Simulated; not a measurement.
# Calculated records

```
! title: Mo(110) / 6.0 Å vacuum / V(110) under bias
! method: plane-wave DFT, PBE, PAW files; density and current solved under bias between two reservoirs (Landauer), atoms on ideal sites; PAW set soft_1 (and 1 further level or step)
! program: unnamed code
! settings of one run: cutoff 420 eV, 8×8×1 k-mesh, Fermi-Dirac occupations, smearing width 0.1 eV, left face Mo(110), right face V(110), gap 6 A, plane to plane, PAW set soft 1
! cost: 1 run, 53 min in all on 4 threads of Arm Neoverse V1, shared host (the runs of this entry)
! notes: This run has no spin polarisation, although V can carry a moment. The program’s warnings: xc potential rough in thin density. The program’s estimate of what unresolved edges and levels may hide is 0.45 times the current at worst; it passes a fifth at -0.8 V, so those currents, and ratios taken from them, are uncertain by as much. 1 further run is left out: refused by the program, or repeats without effect or without named leads.
! conductance at 0 V: 5.7e13 S/m²
! current density at -1.6 V: -4.18e13 A/m²
! current density at -0.8 V: -3.26e13 A/m²
! current density at 0.8 V: 2.84e13 A/m²
! current density at 1.6 V: 5.42e13 A/m²
! voltage drop at 1.6 V: 1.56 V
CELL_PARAMETERS angstrom
1.57350 -2.22527 0.00000
1.57350 2.22527 0.00000
0.00000 0.00000 65.99259
ATOMIC_POSITIONS crystal
Mo 0.00000 0.00000 0.10607
Mo 0.50000 0.50000 0.13979
Mo 0.00000 0.00000 0.17351
Mo 0.50000 0.50000 0.20723
Mo 0.00000 0.00000 0.24095
Mo 0.50000 0.50000 0.27467
Mo 0.00000 0.00000 0.30839
Mo 0.50000 0.50000 0.34211
Mo 0.00000 0.00000 0.37583
Mo 0.50000 0.50000 0.40955
Mo 0.00000 0.00000 0.44327
V 0.00000 0.00000 0.53419
V 0.50000 0.50000 0.56417
V 0.00000 0.00000 0.59415
V 0.50000 0.50000 0.62413
V 0.00000 0.00000 0.65410
V 0.50000 0.50000 0.68408
V 0.00000 0.00000 0.71406
V 0.50000 0.50000 0.74404
V 0.00000 0.00000 0.77402
V 0.50000 0.50000 0.80399
V 0.00000 0.00000 0.83397
V 0.50000 0.50000 0.86395
V 0.00000 0.00000 0.89393
```

[Logs are printed without paths, hosts, clocks, repeated set-up lines and the standing remarks that a program may print on its own settings, such as how far it seeks lower states.]

[Hosts, paths, dates, database ids (printed as entryN), source tags and the programs' standing remarks are cut or masked in the printed files.]
